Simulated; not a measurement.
# A low-energy model for MnTl2Cl6 (started from the K2PtCl6 type) (Fm-3m): bands, U and J

Wanted: the parameters of a Hubbard-Kanamori model for MnTl2Cl6 (started from the K2PtCl6 type) (Fm-3m).

Main program and level: unnamed code; non-magnetic PBEsol, then constrained RPA, plane waves, PAW.

The structure was built from a prototype and need not be the compound's stable phase.

## (1) Starting point

Symmetry: Fm-3m, No. 225, cubic system. The conventional cell has a = 9.427 Å, b = 9.427 Å, c = 9.427 Å, α = 90.00°, β = 90.00°, γ = 90.00°. Nearest to Tl lie 12 Cl at 3.34 Å. Nearest to Mn lie 6 Cl at 2.23 Å. Nearest to Cl lie 1 Mn at 2.23 Å. Farther neighbours and most contacts between anions are not listed.

The structure was relaxed with PBEsol. The structure type comes from a generator and need not be one that this composition takes. The structure was generated from a model, not taken from a measurement. The runs that relaxed it are not among those shown. The program's search for lower electronic states was switched off, so nothing shows that the state found is the lowest. Spin-orbit coupling is left out unless a step names it. The default PAW set here is soft_2. Its files were made with PBE.

## (2) PBEsol bands and orbital weights

This step: DFT, PBEsol, plane waves, PAW.

Contents of input.yaml:

```yaml
crystal:
  lattice:
    - [0.0, 4.71356395, 4.71356395]
    - [4.71356395, 0.0, 4.71356395]
    - [4.71356395, 4.71356395, 0.0]
  atoms:
    - { symbol: Tl, position: [0.25, 0.25, 0.25] }
    - { symbol: Tl, position: [0.75, 0.75, 0.75] }
    - { symbol: Mn, position: [0.0, 0.0, 0.0] }
    - { symbol: Cl, position: [0.2363432081, 0.2363432081, 0.7636567919] }
    - { symbol: Cl, position: [0.7636567919, 0.7636567919, 0.2363432081] }
    - { symbol: Cl, position: [0.2363432081, 0.7636567919, 0.2363432081] }
    - { symbol: Cl, position: [0.7636567919, 0.2363432081, 0.7636567919] }
    - { symbol: Cl, position: [0.7636567919, 0.2363432081, 0.2363432081] }
    - { symbol: Cl, position: [0.2363432081, 0.7636567919, 0.7636567919] }
kpoints:
  mp_grid: { grid: [4, 4, 4] }
  band_path:
    path:
      - [[0.0, 0.0, 0.0], [0.5, 0.0, 0.5], [0.625, 0.25, 0.625]]
      - [[0.375, 0.375, 0.75], [0.0, 0.0, 0.0], [0.5, 0.5, 0.5], [0.5, 0.25, 0.75], [0.5, 0.0, 0.5]]
    npoints: 10
hamiltonian:
  xc: pbesol
scf:
  occupations: { method: gaussian, width: 0.08 }
  n_extra_bands: 19
  max_iter: 150
  lower_state_search: "off"
output:
  eigenvalues: true
  forces: true
  stress: true
  fatbands: true
  write_density: true
  write_potential: true
  elf: true
  volumetric_format: npy
```

Command:

```bash
$ dft run input.yaml --threads 4 --pin off --max-ram 14745MiB --backend cpu --events-out ev --progress --plain --runs-dir out
```

Numbers of over 12 decimals in the logs are rounded to 6 here.

Output:

```text
scf.n_extra_bands = 19 over 42 filled bands (N_el = 83.0): the run solves 61 bands
Engine: dft, aarch64-unknown-linux-gnu
Pseudopotentials: kind: paw
Pseudopotential: Tl, paw, valence charge 13, recommended cutoff 420 eV (normal), Tl.paw
Pseudopotential: Mn, paw, valence charge 15, recommended cutoff 420 eV (normal), Mn.paw
Pseudopotential: Cl, paw, valence charge 7, recommended cutoff 420 eV (normal), Cl.paw
Functional definition: PBEsol
  exchange = pbesol_x
  correlation = pbesol_c
Crystal: 9 atoms, lattice volume = 209.449 Å³
Basis set: ecut = 420 eV, 4111 PW (Γ), exchange–correlation on 90×90×90 points (8 copies of the dense FFT grid, shifted against one another)
Bands: 61, of which v1, the nominal top of the filled ones, is band 42 counted from 1 (41 counted from 0)
Symmetry: 48 space group operations
Space group: Fm-3m (ITA 225), of the structure as read, at distance tolerance 5.9e-5 Å
k-points: 8 of 64
Non-local potential: Tl, projectors of the file, l = 0: 2, l = 1: 2, l = 2: 2, l = 3: 1
Non-local potential: Mn, projectors of the file, l = 0: 3, l = 1: 2, l = 2: 3, l = 3: 1
Non-local potential: Cl, projectors of the file, l = 0: 2, l = 1: 2, l = 2: 2
PAW form: soft (Blöchl's): semilocal exchange-correlation on the pseudo side does not see the compensation charge
PAW frozen core: Tl, regenerated for the run's functional, and the local potential with it (the file was generated under x = pbe(κ = 0.804, μ = 0.219515), c = pbe(β = 0.066725))
PAW frozen core: Mn, regenerated for the run's functional, and the local potential with it (the file was generated under x = pbe(κ = 0.804, μ = 0.219515), c = pbe(β = 0.066725))
PAW frozen core: Cl, regenerated for the run's functional, and the local potential with it (the file was generated under x = pbe(κ = 0.804, μ = 0.219515), c = pbe(β = 0.066725))
PAW one-centre angular grid: Tl, 590 points (default); XC on 64 Gauss nodes
PAW one-centre angular grid: Mn, 590 points (default); XC on 64 Gauss nodes
PAW one-centre angular grid: Cl, 110 points (default); XC on 64 Gauss nodes
Initial density: superposition of atomic densities (neutral atoms: chi_scale 0, normalization atom), corrected by the library's trained network
Initial wavefunctions: pseudopotential atomic-orbital guess
Functional: x = pbesol(κ = 0.804, μ = 0.123457), c = pbesol(β = 0.046)
SCF iter   1: F=—  HF=-32832.205132 eV  |F-HF|=—  |Δ(HF+E_count)|=         —  Δρ=6.89e-3  dr2=1.16e-1  ethr=1.77e-3  ⟨swp⟩=5.6  Hψ=1932  notcnv=0  defer=60
preconditioner: auto → LDOS  [metal: Δε(μ)=0.043 eV  Ē_g=13.087 eV  σ=0.080 eV  W_gap=0.30  n_scr=58 (ndim 8)  ℏωp=22.2 eV  f_vac=0.014  D(μ)=16.02/eV (n_scr^D=168)  β→1.0]
SCF iter   2: F=—  HF=-32832.186730 eV  |F-HF|=—  |Δ(HF+E_count)|=   1.84e-2  Δρ=2.92e-3  dr2=3.29e-2  ethr=1.40e-4  ⟨swp⟩=2.8  Hψ=892  notcnv=0  defer=77
SCF iter   3: F=—  HF=-32832.186537 eV  |F-HF|=—  |Δ(HF+E_count)|=   1.93e-4  Δρ=3.75e-3  dr2=3.14e-2  ethr=3.96e-5  ⟨swp⟩=2.0  Hψ=689  notcnv=0  defer=77
SCF iter   4: F=—  HF=-32832.184287 eV  |F-HF|=—  |Δ(HF+E_count)|=   2.25e-3  Δρ=2.17e-3  dr2=1.42e-2  ethr=3.78e-5  ⟨swp⟩=2.0  Hψ=425  notcnv=0  defer=77
SCF iter   5: F=—  HF=-32832.184050 eV  |F-HF|=—  |Δ(HF+E_count)|=   2.37e-4  Δρ=1.65e-3  dr2=5.75e-3  ethr=1.72e-5  ⟨swp⟩=1.0  Hψ=409  notcnv=0  defer=77
SCF iter   6: F=—  HF=-32832.183427 eV  |F-HF|=—  |Δ(HF+E_count)|=   6.23e-4  Δρ=5.45e-4  dr2=9.85e-4  ethr=6.93e-6  ⟨swp⟩=2.2  Hψ=593  notcnv=0  defer=77
SCF iter   7: F=—  HF=-32832.183354 eV  |F-HF|=—  |Δ(HF+E_count)|=   7.28e-5  Δρ=2.19e-4  dr2=1.10e-4  ethr=1.19e-6  ⟨swp⟩=1.0  Hψ=409  notcnv=0  defer=77
SCF iter   8: F=—  HF=-32832.183357 eV  |F-HF|=—  |Δ(HF+E_count)|=   2.39e-6  Δρ=5.57e-5  dr2=6.75e-6  ethr=1.33e-7  ⟨swp⟩=2.2  Hψ=594  notcnv=0  defer=77
SCF iter   9: F=—  HF=-32832.183212 eV  |F-HF|=—  |Δ(HF+E_count)|=   1.44e-4  Δρ=7.10e-6  dr2=6.60e-8  ethr=1.20e-10  ⟨swp⟩=17.0  Hψ=3996  notcnv=0
SCF iter  10: F=-32832.183212 eV  HF=-32832.183213 eV  |F-HF|=2.19e-8  |Δ(HF+E_count)|=   3.27e-8  Δρ=3.35e-6  dr2=2.64e-8  ethr=7.95e-11  ⟨swp⟩=5.0  Hψ=2515  notcnv=0
SCF 1 converged in 10 iterations: F = -32832.183212 eV  dr2 = 2.64e-8
  greatest PAW one-centre occupation: 1.000 electrons in one spin orbital (limit 2), on the Mn atom at site 2 (counted from 0), in its partial waves of l = 0
NSCF: frozen V_eff on 62 k-points
SCF converged after 10 iterations
Free energy (F): -32832.183212 eV
Harris-Foulkes:  -32832.183213 eV  (|F-HF|=2.19e-8)
Internal energy: -32832.131740 eV  (E = F + TS)
E sigma→0 (E₀):  -32832.157476 eV
Entropy (-TS):   -0.051473 eV (-5.719 meV/atom)
Fermi energy:    5.417258 eV
--- Per-component energies (eV) ---
  E_band       = -487.424885
  E_kinetic    = 1932.360931
  E_local      = -6625.099427  (includes V_loc(G=0)·N_el)
  E_nonlocal   = 1052.845808
  E_hartree    = 2561.896522
  E_xc         = -1205.525255
  E_vxc        = -1156.171248  (∫ρ·V_xc dr)
  E_paw        = -25147.590048  (= ΣΔE_a)
  E_vpaw       = -815.144741  (= ΣTr[D̂ρ^β])
  E_aug_tail   = 0.000628  (compensation charges beyond the density's cutoff)
  E_ewald      = -5401.737672
  E_core_change = 0.716773  (= ΣΔE_core)
  E_smearing   = -0.051473  (= −TS)
  E_closure    = 0.000000  (closes the sum)
  Σ components = -32832.183212   (vs F -32832.183212, Δ=0.00e0)
--- Forces (eV/Å), atoms counted from 1 ---
  atom   1  Tl     0.00000000     0.00000000    -0.00000000
  atom   2  Tl     0.00000000    -0.00000000     0.00000000
  atom   3  Mn     0.00000000    -0.00000000    -0.00000000
  atom   4  Cl    -0.00000000    -0.00000000    -0.00188752
  atom   5  Cl    -0.00000000    -0.00000000     0.00188752
  atom   6  Cl     0.00000000    -0.00188752     0.00000000
  atom   7  Cl    -0.00000000     0.00188752     0.00000000
  atom   8  Cl    -0.00188752    -0.00000000    -0.00000000
  atom   9  Cl     0.00188752     0.00000000    -0.00000000
  max |Σ_I F_I| component: 1.39e-17 eV/Å
--- Stress (GPa, compression-positive) ---
        0.006330      -0.000000       0.000000
       -0.000000       0.006330      -0.000000
       -0.000000      -0.000000       0.006330
  P = ⅓ Tr σ = 0.0063 GPa (0.063 kbar)
--- Band table (eV; the first three rows and the last of 8) ---
  k-point 0: bands = [... 38 lower, 4.5180, 4.5180, 5.0080, 5.0080, 5.0080, 7.6796, 7.6796, 11.6203, ... 15 higher]
  k-point 1: bands = [... 38 lower, 4.2932, 4.3703, 5.1695, 5.1695, 5.2640, 7.5304, 7.5304, 10.3578, ... 15 higher]
  k-point 2: bands = [... 38 lower, 4.1569, 4.3365, 5.2849, 5.2849, 5.5895, 7.4079, 7.4079, 9.2082, ... 15 higher]
  k-point 7: bands = [... 38 lower, 4.3428, 4.3428, 5.5439, 5.5739, 5.5739, 7.0520, 7.4740, 9.3421, ... 15 higher]
```

The job ended after 12 s (4 threads of Arm Neoverse V1, shared host; peak memory 0.82 GiB; 49 s of CPU time).

Reading the cycles: dr2 is the Hartree energy of the density residual (eV), the measure of convergence; HF is the Harris–Foulkes estimate of the energy, which meets the free energy F at convergence.

Numbers from this step:

| Item | Value |
| --- | --- |
| pressure | 0.006330 GPa |

Electronic bands along the path, in eV, zero at the Fermi level:

```
    point  band 38  band 39  band 40  band 41  band 42  band 43  band 44  band 45
        Γ    -0.90    -0.90    -0.90    -0.41    -0.41    -0.41     2.26     2.26
  halfway    -1.33    -1.22    -0.89    -0.25    -0.10    -0.10     1.83     2.26
        X    -1.48    -0.88    -0.64     0.10     0.13     0.13     1.40     2.25
  halfway    -1.47    -0.93    -0.71     0.11     0.12     0.15     1.46     2.21
        U    -1.41    -1.08    -0.90     0.07     0.12     0.19     1.59     2.11
jump to K    -1.41    -1.08    -0.90     0.07     0.12     0.19     1.59     2.11
  halfway    -1.24    -1.22    -1.08    -0.19    -0.13    -0.09     2.02     2.08
        Γ    -0.90    -0.90    -0.90    -0.41    -0.41    -0.41     2.26     2.26
  halfway    -1.12    -1.12    -1.05    -0.25    -0.25    -0.15     2.11     2.11
        L    -1.37    -1.26    -1.08    -0.13    -0.13     0.17     1.99     1.99
  halfway    -1.29    -1.28    -1.09    -0.02     0.00     0.20     1.80     2.03
        W    -1.29    -1.07    -1.07     0.13     0.16     0.16     1.63     2.06
  halfway    -1.37    -0.99    -0.77     0.13     0.13     0.15     1.50     2.17
        X    -1.48    -0.88    -0.64     0.10     0.13     0.13     1.40     2.25
```

Of the projections kept (Mn 3d, Cl 3p), the largest for each band there; the rest of the weight can lie on other orbitals:

```
point     band 38     band 39     band 40     band 41     band 42     band 43     band 44     band 45
    Γ  Cl 3p 1.00  Cl 3p 1.00  Cl 3p 1.00  Mn 3d 0.84  Mn 3d 0.84  Mn 3d 0.84  Mn 3d 0.50  Mn 3d 0.50
    X  Cl 3p 0.99  Cl 3p 1.00  Cl 3p 0.63  Mn 3d 0.60  Mn 3d 0.73  Mn 3d 0.73  Mn 3d 0.59  Mn 3d 0.51
    U  Cl 3p 0.57  Cl 3p 0.99  Cl 3p 0.60  Mn 3d 0.73  Mn 3d 0.61  Mn 3d 0.67  Mn 3d 0.57  Mn 3d 0.52
    K  Cl 3p 0.57  Cl 3p 0.99  Cl 3p 0.60  Mn 3d 0.73  Mn 3d 0.61  Mn 3d 0.67  Mn 3d 0.57  Mn 3d 0.52
    Γ  Cl 3p 1.00  Cl 3p 1.00  Cl 3p 1.00  Mn 3d 0.84  Mn 3d 0.84  Mn 3d 0.84  Mn 3d 0.50  Mn 3d 0.50
    L  Cl 3p 0.97  Cl 3p 1.00  Cl 3p 0.63  Mn 3d 0.77  Mn 3d 0.77  Mn 3d 0.61  Mn 3d 0.53  Mn 3d 0.53
```

Valence density in the ac plane of the conventional cell at fractional y = 0.000, with atoms of Mn and Cl within 0.2 Å of it. It is the smooth field of the valence electrons, not physical close to the nuclei.

Ten steps, logarithmic in the rise over the least value, from '0' (0 e/Å³) to '9' (22 e/Å³), each cell a mean:
```
97324434310000000244443258
54223443210000000134432135
22111222100000000012211112
43210000000122110000000123
44310000001344321000000244
14310000012443431000001243
44310000012432431000000244
33100000002344421000000123
11000011101233211011100011
00001233211233211233210000
00002344422467522344431000
00012432432599733442431000
00002444432589732443431000
00001344321355422344321000
00000122111122211122210000
21100000001234321000000012
43210000002444431000000134
34310000012431431000001244
24310000002444431000001243
44210000001233310000000234
32110111000111100001110123
32112332100000000123321123
75223444310000000234442246
97334424310000001243243259
```
Columns run along a (9.4 Å), rows up along c (9.4 Å), edges of the conventional cell, whose origin can differ from the input's. Atoms in or near the plane, at fractional coordinates: Mn at (0.00, 0.00), Mn at (0.50, 0.50), Cl at (0.00, 0.24), Cl at (0.50, 0.74), Cl at (0.50, 0.26), Cl at (0.00, 0.76), Cl at (0.24, 0.00), Cl at (0.74, 0.50), Cl at (0.76, 0.00), Cl at (0.26, 0.50).

Electrostatic potential energy in the ac plane of the conventional cell at fractional y = 0.000, with atoms of Mn and Cl within 0.2 Å of it. With pseudopotentials it is smooth inside the atoms' cores, unlike the true potential.

Ten even steps from '_' (-50 eV) to '@' (11 eV), each cell a mean:
```
__..**%%++..__::**@@@@@@@@@@@@@@@@%%--____--####--__
--++%%@@%%++==**%%@@@@@@@@@@@@@@@@@@##====**%%%%##==
##%%@@@@@@@@%%@@@@@@@@@@@@@@@@@@@@@@@@@@%%@@@@@@%%%%
++##@@@@@@@@@@@@@@@@@@@@%%%%@@@@@@@@@@@@@@@@@@@@%%**
..--##@@@@@@@@@@@@@@@@##==--**%%@@@@@@@@@@@@@@%%++..
__..**@@@@@@@@@@@@@@%%==____::##@@@@@@@@@@@@@@%%--__
..--##@@@@@@@@@@@@@@%%==____..**@@@@@@@@@@@@@@@@++..
**##@@@@@@@@@@@@@@@@@@**--::==%%@@@@@@@@@@@@@@@@%%**
@@@@@@@@@@@@@@@@@@@@@@%%####%%@@@@@@@@@@@@@@@@@@@@@@
@@@@@@@@@@%%####%%@@@@%%****##%%@@@@%%##%%@@@@@@@@@@
@@@@@@@@%%++::::++%%%%++::..--##%%**--::==##@@@@@@@@
@@@@@@@@%%--____::**##::____..++##==____..++@@@@@@@@
@@@@@@@@%%--____--####--____..**%%++..__::**@@@@@@@@
@@@@@@@@@@##====**%%%%##==--++%%@@%%++==**%%@@@@@@@@
@@@@@@@@@@@@@@%%@@@@@@%%%%##%%@@@@@@@@%%@@@@@@@@@@@@
%%@@@@@@@@@@@@@@@@@@@@%%**++##@@@@@@@@@@@@@@@@@@@@%%
--**%%@@@@@@@@@@@@@@%%++....--##@@@@@@@@@@@@@@@@##==
__::##@@@@@@@@@@@@@@%%--____..**@@@@@@@@@@@@@@%%==__
__..**@@@@@@@@@@@@@@@@++....--##@@@@@@@@@@@@@@%%==__
::==%%@@@@@@@@@@@@@@@@%%****##@@@@@@@@@@@@@@@@@@**--
##%%@@@@@@@@@@@@@@@@@@@@@@@@@@@@@@@@@@@@@@@@@@@@%%##
**##%%@@@@%%##%%@@@@@@@@@@@@@@@@@@@@%%####%%@@@@%%**
..--##%%**--::==##@@@@@@@@@@@@@@@@%%++::::++%%%%++::
__..++##==____..++@@@@@@@@@@@@@@@@%%--____::**##::__
```
Columns run along a (9.4 Å; values clipped at the 3rd and 97th percentile), rows up along c (9.4 Å), edges of the conventional cell, whose origin can differ from the input's. Atoms in or near the plane, at fractional coordinates: Mn at (0.00, 0.00), Mn at (0.50, 0.50), Cl at (0.00, 0.24), Cl at (0.50, 0.74), Cl at (0.50, 0.26), Cl at (0.00, 0.76), Cl at (0.24, 0.00), Cl at (0.74, 0.50), Cl at (0.76, 0.00), Cl at (0.26, 0.50).

(Continued in part 2 of 2.)

[Paths, hosts, dates, memory and timing lines, banners, echoed tables and standing remarks are left out of the program output.]

[Logs are printed without paths, hosts, clocks, repeated set-up lines and the standing remarks that a program may print on its own settings, such as how far it seeks lower states.]

[Runs of the session that timed out or met a known fault of the program may be left out.]

[Hosts, paths, dates, database ids (printed as entryN), source tags and the programs' standing remarks are cut or masked in the printed files.]
